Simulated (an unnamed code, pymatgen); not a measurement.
# Indexing a powder pattern

The list is the powder pattern of one crystalline phase, taken with X-rays of λ = 0.6199 Å. It contains Se, S and Mg.

Calculated pattern (pymatgen): kinematic powder X-ray diffraction, neutral independent atoms without anomalous dispersion, Lorentz-polarisation factor of an unpolarised beam without monochromator, isotropic B of 0.45 Å² (Se), 0.6 Å² (S) and 0.5 Å² (Mg). Listed are lines of intensity 1 or more between 2° and 20°.

| 2θ (°) | I |
| --- | --- |
| 3.083 | 11.7 |
| 6.169 | 3.2 |
| 8.705 | 3.7 |
| 9.237 | 7.6 |
| 9.259 | 1.7 |
| 10.676 | 100.0 |
| 12.323 | 4.6 |
| 12.356 | 2.4 |
| 12.706 | 3.2 |
| 12.722 | 2.1 |
| 13.791 | 3.1 |
| 15.134 | 2.2 |
| 15.435 | 3.7 |
| 17.461 | 23.1 |
| 17.484 | 45.1 |
| 17.735 | 1.0 |
| 17.770 | 2.4 |
| 18.535 | 1.0 |
| 19.541 | 1.0 |
| 19.788 | 2.2 |

**Task.** Index the lines, give the cell and say what the absences tell of the space group.

A cell with tetragonal axes accounts for every line: 1/d² = (h² + k²)/a² + l²/c². Least squares over the listed lines gives 1/a² = 0.059955 and 1/c² = 0.007534 Å⁻².

```
2θ (°)  1/d² obs  hkl  1/d² calc
 3.083   0.00753  001    0.00753
 6.169   0.03014  002    0.03014
 8.705   0.05995  100    0.05996
 9.237   0.06749  101    0.06749
 9.259   0.06781  003    0.06781
10.676   0.09009  102    0.09009
12.323   0.11991  110    0.11991
12.356   0.12055  004    0.12055
12.706   0.12745  111    0.12744
12.722   0.12777  103    0.12776
13.791   0.15004  112    0.15005
15.134   0.18051  104    0.18051
15.435   0.18771  113    0.18772
17.461   0.23982  200    0.23982
17.484   0.24045  114    0.24046
17.735   0.24735  201    0.24735
17.770   0.24831  105    0.24831
18.535   0.26996  202    0.26996
19.541   0.29977  210    0.29978
19.788   0.30732  211    0.30731
```

Cell: a = 4.0840 Å, c = 11.5206 Å; volume 192.2 Å³.

In the true structure no condition holds for general hkl: the lattice is primitive. The space group sets no further condition on zones or rows. Absences alone leave P4, P-4, P4/m, P422, P4mm, P-42m, P-4m2 and P4/mmm; intensities must choose among them.

The lines alone don't give the cell's content. In the model, 1 formula unit of Mg4SeS3 fills the cell, 24.0 Å³ a site, density 2.35 g/cm³.

Structure used (Mg₄SeS₃, P-4m2 (no. 115)):

| site | atom | x | y | z |
| --- | --- | --- | --- | --- |
| 1d | Se | 0 | 0 | 1/2 |
| 2f | S | 1/2 | 1/2 | 0.7574 |
| 1a | S | 0 | 0 | 0 |
| 2g | Mg | 0 | 1/2 | 0.8788 |
| 2g | Mg | 0 | 1/2 | 0.3646 |

A made-up structure: cell and coordinates come from a PBE relaxation of a made-up starting structure.

Wall times of the underlying runs (Mg4SeS3), all on 4 threads of Arm Neoverse V1, shared host:

| program | run | level | atoms | k-mesh | cutoff | wall time |
| --- | --- | --- | --- | --- | --- | --- |
| pymatgen | X-ray powder pattern | – | – | – | – | 1.3 s |
| unnamed code | cell relaxation | PBE | 8 | 6×6×3 | 420 eV | 24 s |

[Logs are printed without paths, hosts, clocks, repeated set-up lines and the standing remarks that a program may print on its own settings, such as how far it seeks lower states.]

[A formula made up here can match a known compound.]
